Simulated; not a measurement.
**Is YZnAu in the AlB2 type a stable metal?**

Question: is the lattice of YZnAu in the AlB2 type stable, and if so, what are its coupling constant and resistivity?

Program: an electronic-structure code. Level of theory: DFT PBE, scalar-relativistic, plane waves, PAW; PAW set soft_1. Results are calculated unless marked as measured.

The structure was built from a prototype and need not be the compound's stable phase.

## (1) Starting point

Symmetry: P-6m2, No. 187, hexagonal system. The conventional cell has a = 4.154 Å, b = 4.154 Å, c = 4.362 Å, α = 90.00°, β = 90.00°, γ = 120.00°. Nearest to Y lie 6 Au at 3.24 Å and 6 Zn at 3.24 Å. Zn has 3 Au at 2.40 Å and 6 Y at 3.24 Å nearest. Au has 3 Zn at 2.40 Å and 6 Y at 3.24 Å nearest. Farther neighbours are not listed.

Coordinates:

```cif
data_structure
_symmetry_space_group_name_H-M 'P 1'
_symmetry_Int_Tables_number 1
_cell_length_a 4.1541
_cell_length_b 4.1541
_cell_length_c 4.3618
_cell_angle_alpha 90.000
_cell_angle_beta 90.000
_cell_angle_gamma 120.000
_cell_volume 65.18
loop_
_atom_site_label
_atom_site_type_symbol
_atom_site_fract_x
_atom_site_fract_y
_atom_site_fract_z
_atom_site_occupancy
Y1 Y 0.00000 0.00000 0.00000 1
Zn2 Zn 0.33333 0.66667 0.50000 1
Au3 Au 0.66667 0.33333 0.50000 1
```

## (2) Relaxation

The structure is brought to rest under this functional.

The input, input.yaml:

```yaml
crystal:
  lattice:
    - [4.15408, 0.0, 0.0]
    - [-2.07704, 3.59754, 0.0]
    - [0.0, 0.0, 4.36178]
  atoms:
    - { symbol: "Y", position: [0.0, 0.0, 0.0] }
    - { symbol: Zn, position: [0.33333333, 0.66666667, 0.5] }
    - { symbol: Au, position: [0.66666667, 0.33333333, 0.5] }
kpoints:
  mp_grid: { grid: [9, 9, 8] }
hamiltonian:
  xc: pbe
  pseudopotentials: { kind: paw, paw: { folder: soft_1 } }
scf:
  occupations: { method: gaussian, width: 0.1 }
output:
  forces: true
  stress: true
  eigenvalues: true
relax:
  adjacent_minimum: "off"
  f_tol: 0.005
  max_steps: 80
  cell: { stress_tol: 0.05 }
```

Started as:

```sh
dft run input.yaml --threads 4 --pin off --max-ram 12288MiB --backend cpu --events-out ev --progress --plain --runs-dir out
```

Numbers of over 12 decimals in the logs are rounded to 6 here.

Log:

```text
Engine: dft, aarch64-unknown-linux-gnu
Pseudopotentials: kind: paw
Pseudopotential: Y, paw, valence charge 11, recommended cutoff 420 eV (normal), soft_1/Y.paw
Pseudopotential: Zn, paw, valence charge 12, recommended cutoff 420 eV (normal), soft_1/Zn.paw
Pseudopotential: Au, paw, valence charge 19, recommended cutoff 420 eV (normal), soft_1/Au.paw
Functional definition: PBE
  parameter kappa = 0.804
  parameter beta = 0.066725
  exchange = pbe_x(kappa = kappa, mu = beta*pi^2/3)
  correlation = pbe_c(beta = beta)
Crystal: 3 atoms, lattice volume = 65.184 Å³
Basis set: ecut = 420 eV, 1245 PW (Γ), exchange–correlation on 60×60×60 points (8 copies of the dense FFT grid, shifted against one another)
Bands: 26, of which v1, the nominal top of the filled ones, is band 21 counted from 1 (20 counted from 0)
Symmetry: 12 space group operations
Space group: P-6m2 (ITA 187), of the structure as read, at distance tolerance 4.0e-5 Å
k-points: 60 of 648 (time reversal used)
Non-local potential: Y, projectors of the file, l = 0: 3, l = 1: 2, l = 2: 2, l = 3: 1
Non-local potential: Zn, projectors of the file, l = 0: 2, l = 1: 2, l = 2: 3, l = 3: 1
Non-local potential: Au, projectors of the file, l = 0: 3, l = 1: 2, l = 2: 2, l = 3: 1
PAW form: soft (Blöchl's): semilocal exchange-correlation on the pseudo side does not see the compensation charge
PAW one-centre angular grid: Y, 590 points (default); XC on 64 Gauss nodes
PAW one-centre angular grid: Zn, 590 points (default); XC on 64 Gauss nodes
PAW one-centre angular grid: Au, 590 points (default); XC on 64 Gauss nodes
Initial density: superposition of atomic densities (chi_scale 0.1, normalization cell, long waves kept (reshape's long-wave potential 0.00 eV rms))
Initial wavefunctions: pseudopotential atomic-orbital guess
Functional: x = pbe(κ = 0.804, μ = 0.219515), c = pbe(β = 0.066725)
SCF iter   1: F=—  HF=-20329.980451 eV  |F-HF|=—  |Δ(HF+E_count)|=         —  Δρ=2.49e-1  dr2=8.16e1  ethr=3.10e-3  ⟨swp⟩=5.0  Hψ=6549  notcnv=0
preconditioner: auto → Kerker (q_TF=auto, 2.536 Å⁻¹)  [metal: Δε(μ)=0.012 eV  Ē_g=10.371 eV  σ=0.100 eV  W_gap=0.07  n_scr=20 (ndim 8)  ℏωp=26.0 eV  f_vac=0.000  D(μ)=7.58/eV (n_scr^D=96)]
SCF iter   2: F=—  HF=-20323.852394 eV  |F-HF|=—  |Δ(HF+E_count)|=    6.13e0  Δρ=1.26e-1  dr2=2.29e1  ethr=3.10e-3  ⟨swp⟩=2.9  Hψ=3646  notcnv=0  defer=7
SCF iter   3: F=—  HF=-20321.104900 eV  |F-HF|=—  |Δ(HF+E_count)|=    2.75e0  Δρ=4.40e-2  dr2=3.43e0  ethr=3.10e-3  ⟨swp⟩=2.8  Hψ=3172  notcnv=0  defer=14
SCF iter   4: F=—  HF=-20320.571004 eV  |F-HF|=—  |Δ(HF+E_count)|=   5.34e-1  Δρ=2.68e-2  dr2=9.22e-1  ethr=3.10e-3  ⟨swp⟩=2.1  Hψ=3077  notcnv=0  defer=27
SCF iter   5: F=—  HF=-20320.334096 eV  |F-HF|=—  |Δ(HF+E_count)|=   2.37e-1  Δρ=9.40e-3  dr2=4.30e-2  ethr=2.20e-3  ⟨swp⟩=2.7  Hψ=3129  notcnv=0  defer=31
SCF iter   6: F=—  HF=-20320.334595 eV  |F-HF|=—  |Δ(HF+E_count)|=   5.00e-4  Δρ=3.40e-3  dr2=1.72e-2  ethr=1.02e-4  ⟨swp⟩=2.0  Hψ=2745  notcnv=0  defer=30
SCF iter   7: F=—  HF=-20320.330082 eV  |F-HF|=—  |Δ(HF+E_count)|=   4.51e-3  Δρ=6.28e-4  dr2=3.75e-4  ethr=4.09e-5  ⟨swp⟩=2.1  Hψ=2086  notcnv=0  defer=30
SCF iter   8: F=—  HF=-20320.330058 eV  |F-HF|=—  |Δ(HF+E_count)|=   2.35e-5  Δρ=3.15e-4  dr2=7.46e-5  ethr=8.92e-7  ⟨swp⟩=2.1  Hψ=2353  notcnv=0  defer=30
SCF iter   9: F=—  HF=-20320.330049 eV  |F-HF|=—  |Δ(HF+E_count)|=   8.99e-6  Δρ=1.13e-4  dr2=2.12e-5  ethr=1.78e-7  ⟨swp⟩=2.3  Hψ=2328  notcnv=0  defer=30
SCF iter  10: F=—  HF=-20320.330045 eV  |F-HF|=—  |Δ(HF+E_count)|=   3.96e-6  Δρ=2.85e-5  dr2=7.16e-7  ethr=5.04e-8  ⟨swp⟩=2.0  Hψ=2026  notcnv=0  defer=30
SCF iter  11: F=-20320.330045 eV  HF=-20320.330045 eV  |F-HF|=7.30e-9  |Δ(HF+E_count)|=   3.45e-8  Δρ=5.58e-6  dr2=2.72e-8  ethr=2.38e-10  ⟨swp⟩=9.1  Hψ=7344  notcnv=0
SCF 1 converged in 11 iterations: F = -20320.330045 eV  dr2 = 2.72e-8
  greatest PAW one-centre occupation: 1.000 electrons in one spin orbital (limit 2), on the Au atom at site 2 (counted from 0), in its partial waves of l = 0
relax step   1: F+E_penalty+E_count = -20320.33004507 eV  Δ(F+E_penalty+E_count) = +0.000e0 eV  max|allowed force component| = 1.018e-16 eV/Å  Δτ_max = 0.0000 Å  P = +5.621 GPa  Ω = 65.184 Å³  (11 SCF iters, dr2 threshold 1.00e-7 eV, accepted)
Crystal: 3 atoms, lattice volume = 66.718 Å³
Basis set: ecut = 420 eV, 1279 PW (Γ), exchange–correlation on 60×60×60 points (8 copies of the dense FFT grid, shifted against one another)
Initial density: handed on by an earlier stage of this run
Initial wavefunctions: those handed on with the density
iter 1 solved again at ethr=1.25e-4 eV; its pass at ethr=3.10e-3 eV (dr2=5.24e-2 eV) is discarded
SCF iter   1: F=—  HF=-20320.696659 eV  |F-HF|=—  |Δ(HF+E_count)|=         —  Δρ=6.48e-3  dr2=5.25e-2  ethr=1.25e-4  ⟨swp⟩=1.2  Hψ=9437  notcnv=0
preconditioner: auto → Kerker (q_TF=auto, 2.526 Å⁻¹)  [metal: Δε(μ)=0.035 eV  Ē_g=11.099 eV  σ=0.100 eV  W_gap=0.20  n_scr=20 (ndim 8)  ℏωp=25.7 eV  f_vac=0.000  D(μ)=2.28/eV (n_scr^D=20)]
SCF iter   2: F=—  HF=-20320.686408 eV  |F-HF|=—  |Δ(HF+E_count)|=   1.03e-2  Δρ=3.64e-3  dr2=1.69e-2  ethr=1.25e-4  ⟨swp⟩=1.1  Hψ=1564  notcnv=0
SCF iter   3: F=—  HF=-20320.681643 eV  |F-HF|=—  |Δ(HF+E_count)|=   4.77e-3  Δρ=1.04e-3  dr2=1.34e-3  ethr=4.01e-5  ⟨swp⟩=2.8  Hψ=2634  notcnv=0
SCF iter   4: F=—  HF=-20320.681359 eV  |F-HF|=—  |Δ(HF+E_count)|=   2.84e-4  Δρ=1.03e-3  dr2=4.20e-4  ethr=3.20e-6  ⟨swp⟩=2.0  Hψ=2416  notcnv=0
SCF iter   5: F=—  HF=-20320.681197 eV  |F-HF|=—  |Δ(HF+E_count)|=   1.63e-4  Δρ=2.44e-4  dr2=5.23e-5  ethr=1.00e-6  ⟨swp⟩=2.1  Hψ=2241  notcnv=0
SCF iter   6: F=—  HF=-20320.681153 eV  |F-HF|=—  |Δ(HF+E_count)|=   4.40e-5  Δρ=6.81e-5  dr2=3.19e-6  ethr=1.25e-7  ⟨swp⟩=2.4  Hψ=2539  notcnv=0
SCF iter   7: F=—  HF=-20320.681153 eV  |F-HF|=—  |Δ(HF+E_count)|=   2.95e-7  Δρ=2.32e-5  dr2=3.61e-7  ethr=7.59e-9  ⟨swp⟩=2.3  Hψ=2469  notcnv=0
SCF iter   8: F=-20320.681153 eV  HF=-20320.681153 eV  |F-HF|=2.27e-9  |Δ(HF+E_count)|=   2.72e-8  Δρ=1.02e-5  dr2=3.42e-8  ethr=7.14e-10  ⟨swp⟩=6.8  Hψ=7059  notcnv=0
SCF 2 converged in 8 iterations: F = -20320.681153 eV  dr2 = 3.42e-8
relax step   2: F+E_penalty+E_count = -20320.68115292 eV  Δ(F+E_penalty+E_count) = -3.511e-1 eV  max|allowed force component| = 1.243e-16 eV/Å  Δτ_max = 0.0000 Å  P = +0.624 GPa  Ω = 66.718 Å³  energy of the carried Pulay correction = -6.202e-4 eV  (8 SCF iters, dr2 threshold 3.00e-7 eV, accepted)
Crystal: 3 atoms, lattice volume = 65.469 Å³
Basis set: ecut = 420 eV, 1291 PW (Γ), exchange–correlation on 60×60×60 points (8 copies of the dense FFT grid, shifted against one another)
[...]
SCF iter   3: F=—  HF=-20320.857255 eV  |F-HF|=—  |Δ(HF+E_count)|=   2.61e-3  Δρ=7.29e-4  dr2=7.06e-4  ethr=2.20e-5  ⟨swp⟩=2.2  Hψ=2209  notcnv=0
SCF iter   4: F=—  HF=-20320.857090 eV  |F-HF|=—  |Δ(HF+E_count)|=   1.64e-4  Δρ=5.13e-4  dr2=1.08e-4  ethr=1.68e-6  ⟨swp⟩=2.0  Hψ=2558  notcnv=0
SCF iter   5: F=—  HF=-20320.857066 eV  |F-HF|=—  |Δ(HF+E_count)|=   2.38e-5  Δρ=2.23e-4  dr2=2.66e-5  ethr=2.57e-7  ⟨swp⟩=3.0  Hψ=2531  notcnv=0
SCF iter   6: F=—  HF=-20320.857060 eV  |F-HF|=—  |Δ(HF+E_count)|=   6.31e-6  Δρ=6.43e-5  dr2=3.24e-6  ethr=6.33e-8  ⟨swp⟩=2.3  Hψ=2471  notcnv=0
SCF iter   7: F=-20320.857060 eV  HF=-20320.857060 eV  |F-HF|=2.39e-8  |Δ(HF+E_count)|=   4.40e-7  Δρ=1.33e-5  dr2=1.41e-7  ethr=7.14e-10  ⟨swp⟩=5.9  Hψ=8813  notcnv=0
SCF 3 converged in 7 iterations: F = -20320.857060 eV  dr2 = 1.41e-7
relax step   3: F+E_penalty+E_count = -20320.85705972 eV  Δ(F+E_penalty+E_count) = -1.759e-1 eV  max|allowed force component| = 1.723e-16 eV/Å  Δτ_max = 0.0000 Å  P = +0.366 GPa  Ω = 65.469 Å³  energy of the carried Pulay correction = -2.936e-4 eV  (7 SCF iters, dr2 threshold 3.00e-7 eV, accepted)
[...]
relax step   4: F+E_penalty+E_count = -20320.96087309 eV  Δ(F+E_penalty+E_count) = -1.038e-1 eV  max|allowed force component| = 2.467e-17 eV/Å  Δτ_max = 0.0000 Å  P = +0.524 GPa  Ω = 64.068 Å³  energy of the carried Pulay correction = +9.609e-5 eV  (7 SCF iters, dr2 threshold 3.00e-7 eV, accepted)
[...]
relax step   5: F+E_penalty+E_count = -20320.98822440 eV  Δ(F+E_penalty+E_count) = -2.735e-2 eV  max|allowed force component| = 1.010e-16 eV/Å  Δτ_max = 0.0000 Å  P = +0.410 GPa  Ω = 63.089 Å³  energy of the carried Pulay correction = +3.678e-4 eV  (7 SCF iters, dr2 threshold 3.00e-7 eV, accepted)
[...]
relax step   6: F+E_penalty+E_count = -20320.98874573 eV  Δ(F+E_penalty+E_count) = -5.213e-4 eV  max|allowed force component| = 1.025e-16 eV/Å  Δτ_max = 0.0000 Å  P = +0.137 GPa  Ω = 63.184 Å³  energy of the carried Pulay correction = +3.282e-4 eV  (5 SCF iters, dr2 threshold 3.00e-7 eV, accepted)
[...]
relax step   7: F+E_penalty+E_count = -20320.98875872 eV  Δ(F+E_penalty+E_count) = -1.299e-5 eV  max|allowed force component| = 3.084e-18 eV/Å  Δτ_max = 0.0000 Å  P = -0.001 GPa  Ω = 63.274 Å³  energy of the carried Pulay correction = +2.962e-4 eV  (5 SCF iters, dr2 threshold 6.92e-8 eV, accepted)
Basis set: ecut = 420 eV, 1241 PW (Γ), exchange–correlation on 64×64×48 points (8 copies of the dense FFT grid, shifted against one another)
Initial wavefunctions: pseudopotential atomic-orbital guess (no wavefunctions were taken with the density)
iter 1 solved again at ethr=4.62e-7 eV; its pass at ethr=3.10e-3 eV (dr2=1.94e-4 eV) is discarded
SCF iter   1: F=—  HF=-20320.980215 eV  |F-HF|=—  |Δ(HF+E_count)|=         —  Δρ=2.21e-3  dr2=8.69e-5  ethr=4.62e-7  ⟨swp⟩=3.0  Hψ=10373  notcnv=0
preconditioner: auto → Kerker (q_TF=auto, 2.548 Å⁻¹)  [metal: Δε(μ)=0.029 eV  Ē_g=11.125 eV  σ=0.100 eV  W_gap=0.16  n_scr=20 (ndim 8)  ℏωp=26.4 eV  f_vac=0.000  D(μ)=2.49/eV (n_scr^D=20)]
SCF iter   2: F=—  HF=-20320.987158 eV  |F-HF|=—  |Δ(HF+E_count)|=   6.94e-3  Δρ=1.14e-3  dr2=2.99e-5  ethr=2.07e-7  ⟨swp⟩=2.0  Hψ=2368  notcnv=0
SCF iter   3: F=—  HF=-20320.989381 eV  |F-HF|=—  |Δ(HF+E_count)|=   2.22e-3  Δρ=1.88e-4  dr2=5.48e-6  ethr=7.11e-8  ⟨swp⟩=2.0  Hψ=2288  notcnv=0
SCF iter   4: F=—  HF=-20320.989407 eV  |F-HF|=—  |Δ(HF+E_count)|=   2.63e-5  Δρ=2.70e-5  dr2=3.71e-7  ethr=1.30e-8  ⟨swp⟩=2.0  Hψ=2215  notcnv=0
SCF iter   5: F=—  HF=-20320.989406 eV  |F-HF|=—  |Δ(HF+E_count)|=   1.14e-6  Δρ=1.14e-5  dr2=5.95e-8  ethr=8.84e-10  ⟨swp⟩=2.0  Hψ=2269  notcnv=0
SCF iter   6: F=—  HF=-20320.989406 eV  |F-HF|=—  |Δ(HF+E_count)|=   2.34e-8  Δρ=8.57e-6  dr2=2.16e-8  ethr=1.42e-10  ⟨swp⟩=2.0  Hψ=2269  notcnv=0
SCF iter   7: F=—  HF=-20320.989406 eV  |F-HF|=—  |Δ(HF+E_count)|=   5.65e-8  Δρ=1.59e-6  dr2=1.33e-9  ethr=5.14e-11  ⟨swp⟩=2.0  Hψ=1908  notcnv=0
SCF iter   8: F=—  HF=-20320.989406 eV  |F-HF|=—  |Δ(HF+E_count)|=   1.58e-9  Δρ=7.64e-7  dr2=8.04e-10  ethr=3.17e-12  ⟨swp⟩=2.0  Hψ=2194  notcnv=0
SCF iter   9: F=—  HF=-20320.989406 eV  |F-HF|=—  |Δ(HF+E_count)|=  1.16e-10  Δρ=2.26e-7  dr2=7.44e-11  ethr=1.91e-12  ⟨swp⟩=1.6  Hψ=1614  notcnv=0
SCF iter  10: F=-20320.989406 eV  HF=-20320.989406 eV  |F-HF|=7.28e-12  |Δ(HF+E_count)|=  7.28e-12  Δρ=3.56e-8  dr2=9.92e-13  ethr=1.00e-12  ⟨swp⟩=5.8  Hψ=6554  notcnv=0
SCF 8 converged in 10 iterations: F = -20320.989406 eV  dr2 = 9.92e-13
relax step   8: F+E_penalty+E_count = -20320.98940603 eV  Δ(F+E_penalty+E_count) = -6.473e-4 eV  max|allowed force component| = 2.621e-17 eV/Å  Δτ_max = 0.0000 Å  P = +0.009 GPa  Ω = 63.274 Å³  stress off target by 4.02e-2 GPa  SCF on the basis re-selected at this cell (its energy is not comparable with the rows above)  (10 SCF iters)
basis re-selected at this cell: Δ(F+E_penalty+E_count) = -6.473e-4 eV, ΔP = +0.010 GPa vs the last step (what re-selecting the basis moved, of the pressure what is left beyond the Pulay correction that the steps carried, after the strain that the cell walked since its last selection, with what the two solves' SCF thresholds leave and, on support functions, any second-order correction that the steps lacked; it is no measure of the basis error at this ecutwfc). The dense FFT grid was sized anew with the basis: this SCF ran on 32×32×24 points, the steps before it on 30×30×30, so part of this shift can come from that change (see relax.cell in the input reference). [rest of the remark cut]
SCF converged after 10 iterations
Free energy (F): -20320.989406 eV
Harris-Foulkes:  -20320.989406 eV  (|F-HF|=7.28e-12)
Internal energy: -20320.976977 eV  (E = F + TS)
E sigma→0 (E₀):  -20320.983191 eV
Entropy (-TS):   -0.012429 eV (-4.143 meV/atom)
Fermi energy:    13.122110 eV
--- Per-component energies (eV) ---
  E_band       = -364.958402
  E_kinetic    = 1040.137145
  E_local      = -4789.533637  (includes V_loc(G=0)·N_el)
  E_nonlocal   = 936.801227
  E_hartree    = 1907.841488
  E_xc         = -474.254196
  E_vxc        = -520.454971  (∫ρ·V_xc dr)
  E_paw        = -14440.436115  (= ΣΔE_a)
  E_vpaw       = -847.592544  (= ΣTr[D̂ρ^β])
  E_aug_tail   = 0.001439  (compensation charges beyond the density's cutoff)
  E_ewald      = -4501.534328
  E_smearing   = -0.012429  (= −TS)
  E_closure    = -0.000000  (closes the sum)
  Σ components = -20320.989406   (vs F -20320.989406, Δ=0.00e0)
--- Forces (eV/Å), atoms counted from 1 ---
  atom   1  Y      0.00000000     0.00000000     0.00000000
  atom   2  Zn     0.00000000     0.00000000     0.00000000
  atom   3  Au    -0.00000000     0.00000000     0.00000000
  max |Σ_I F_I| component: 3.24e-17 eV/Å
--- Stress (GPa, compression-positive) ---
        0.033078      -0.000000       0.000000
        0.000000       0.033078       0.000000
        0.000000       0.000000      -0.040197
  P = ⅓ Tr σ = 0.0087 GPa (0.087 kbar)
--- Band table (eV; the first three rows and the last of 60) ---
  k-point 0: bands = [... 17 lower, 8.8485, 8.8485, 12.9384, 12.9384, 13.4518, 16.0544, 16.6806, 16.6806, ... 1 higher]
  k-point 1: bands = [... 17 lower, 8.7765, 8.7765, 13.1921, 13.1921, 13.5763, 16.1672, 16.2127, 16.2127, ... 1 higher]
  k-point 2: bands = [... 17 lower, 8.6088, 8.6088, 13.0205, 13.8701, 13.8701, 15.5614, 15.5614, 15.9823, ... 1 higher]
  k-point 59: bands = [... 17 lower, 8.9551, 9.9408, 10.3009, 12.7027, 12.9114, 13.0220, 16.6933, 17.5013, ... 1 higher]
--- Relaxed structure (7 steps of the walk, 7 accepted, 1 SCFs on fresh bases) ---
  F+E_penalty+E_count = -20320.98940603 eV   max|allowed force component| = 2.621e-17 eV/Å   (the final SCF, on the basis selected at the relaxed cell)
  cell:  # Å, volume = 63.2741 Å³
    - [4.535461, 0.0, 0.0]
    - [-2.267730, 3.927824, 0.0]
    - [0.0, 0.0, 3.551832]
  atoms:
    - { symbol: Y, position: [0, 0, 0.0] }
    - { symbol: Zn, position: [0.333333, 0.666667, 0.500000] }
    - { symbol: Au, position: [0.666667, 0.333333, 0.500000] }
```

It took 27 s on 4 threads of Arm Neoverse V2, shared host; peak memory 0.5 GiB.

Relaxation path:

```tsv
step	energy less that of the first step (eV)	largest force component (eV/Å)	pressure (GPa)	volume (Å³)
1	0.0000	0.0000	5.62	65.18
2	-0.3511	0.0000	0.62	66.72
3	-0.5270	0.0000	0.37	65.47
4	-0.6308	0.0000	0.52	64.07
5	-0.6582	0.0000	0.41	63.09
6	-0.6587	0.0000	0.14	63.18
7	-0.6587	0.0000	0.00	63.27
8*	-0.6594	0.0000	0.01	63.27
```

Relaxation steps marked * repeat the geometry before them on a plane-wave basis chosen anew for their cell, so energy and pressure can jump there.

Forces are held to the 12 operations that the run works with; a distortion that breaks them can't arise in this run.

```tsv
cell as run	before	after	change
a (Å)	4.154	4.535	+9.2 %
b (Å)	4.154	4.535	+9.2 %
c (Å)	4.362	3.552	-18.6 %
volume (Å³/atom)	21.73	21.09	-2.9 %
```

Final coordinates:

```
Y Zn Au
1.0
     4.53546    0.00000    0.00000
    -2.26773    3.92782    0.00000
     0.00000    0.00000    3.55183
Y Zn Au
1 1 1
Direct
  0.00000 0.00000 0.00000
  0.33333 0.66667 0.50000
  0.66667 0.33333 0.50000
```

Numbers from this step:

```
pressure          : 0.008653 GPa
volume per atom   : 21.09 Å³/atom
metallic on mesh  : yes
gap on the k-mesh : 0 eV
```

The largest force is now zero by symmetry and the largest stress component 0.040 GPa.

## (3) Relaxing tightly for phonons

No force is left; the cell is relaxed once more with another smearing and tight thresholds.

input.yaml, the sections that differ from step 2:

```yaml
crystal:
  lattice:
    - [4.5354605228, 0.0, 0.0]
    - [-2.2677302614, 3.9278240306, 0.0]
    - [0.0, 0.0, 3.5518317652]
  atoms:
    - { symbol: "Y", position: [0.0, 0.0, 0.0] }
    - { symbol: Zn, position: [0.3333333333, 0.6666666667, 0.5] }
    - { symbol: Au, position: [0.6666666667, 0.3333333333, 0.5] }
scf:
  occupations: { method: methfessel_paxton, width: 0.2 }
relax:
  adjacent_minimum: "off"
  f_tol: 0.001
  max_steps: 60
  cell: { stress_tol: 0.01 }
# kpoints, hamiltonian, output: as in step 2
```

Log:

```text
[the first part of the log is left out]
  E_vxc        = -520.469123  (∫ρ·V_xc dr)
  E_paw        = -14440.433378  (= ΣΔE_a)
  E_vpaw       = -847.586705  (= ΣTr[D̂ρ^β])
  E_aug_tail   = 0.001438  (compensation charges beyond the density's cutoff)
  E_ewald      = -4504.529536
  E_smearing   = -0.004952  (= −TS)
  E_closure    = 0.000000  (closes the sum)
  Σ components = -20320.984575   (vs F -20320.984575, Δ=0.00e0)
[...]
--- Stress (GPa, compression-positive) ---
       -0.000474      -0.000000       0.000000
       -0.000000      -0.000474       0.000000
        0.000000       0.000000       0.000545
  P = ⅓ Tr σ = -0.0001 GPa (-0.001 kbar)
--- Band table (eV; the first three rows and the last of 60) ---
[...]
--- Relaxed structure (5 steps of the walk, 5 accepted, 1 SCFs on fresh bases) ---
[...]
cell:  # Å, volume = 63.2056 Å³
    - [4.539730, 0, 0]
    - [-2.269865, 3.931522, -1.4674197276080357e-19]
    - [0, -1.3269504847443651e-19, 3.541317]
  atoms:
    - { symbol: Y, position: [0, 0, 0] }
    - { symbol: Zn, position: [0.333333, 0.666667, 0.500000] }
    - { symbol: Au, position: [0.666667, 0.333333, 0.500000] }
```

The job ended after 17 s (4 threads; peak memory 0.49 GiB; 64 s of CPU time).

Relaxation path:

```tsv
step	energy less that of the first step (eV)	largest force component (eV/Å)	pressure (GPa)	volume (Å³)
1	0.0000	0.0000	0.00	63.27
2	-0.0001	0.0000	0.02	63.22
3	-0.0001	0.0000	-0.03	63.23
4	-0.0001	0.0000	0.01	63.20
5	-0.0001	0.0000	0.00	63.21
6	-0.0001	0.0000	0.00	63.21
```

The log counts 1 steps on a newly chosen plane-wave basis, not all of them marked here; energy and pressure can jump at such steps.

```tsv
conventional cell, symmetrised	before	after	change
a (Å)	4.535	4.540	+0.1 %
b (Å)	4.535	4.540	+0.1 %
c (Å)	3.552	3.541	-0.3 %
volume (Å³/atom)	21.09	21.07	-0.1 %
```

The relaxed structure:

```cif
data_structure
_symmetry_space_group_name_H-M 'P 1'
_symmetry_Int_Tables_number 1
_cell_length_a 4.5397
_cell_length_b 4.5397
_cell_length_c 3.5413
_cell_angle_alpha 90.000
_cell_angle_beta 90.000
_cell_angle_gamma 120.000
_cell_volume 63.21
loop_
_atom_site_label
_atom_site_type_symbol
_atom_site_fract_x
_atom_site_fract_y
_atom_site_fract_z
_atom_site_occupancy
Y1 Y 0.00000 0.00000 0.00000 1
Zn2 Zn 0.33333 0.66667 0.50000 1
Au3 Au 0.66667 0.33333 0.50000 1
```

Numbers from this step:

- pressure: -1.34e-4 GPa
- volume per atom: 21.07 Å³/atom

The largest force is now zero by symmetry and the largest stress component 5.4e-4 GPa, small enough for phonons.

(Part 1 of 2 ends here.)

[Logs are printed without paths, hosts, clocks, repeated set-up lines and the standing remarks that a program may print on its own settings, such as how far it seeks lower states.]

[Hosts, paths, dates, database ids (printed as entryN), source tags and the programs' standing remarks are cut or masked in the printed files.]
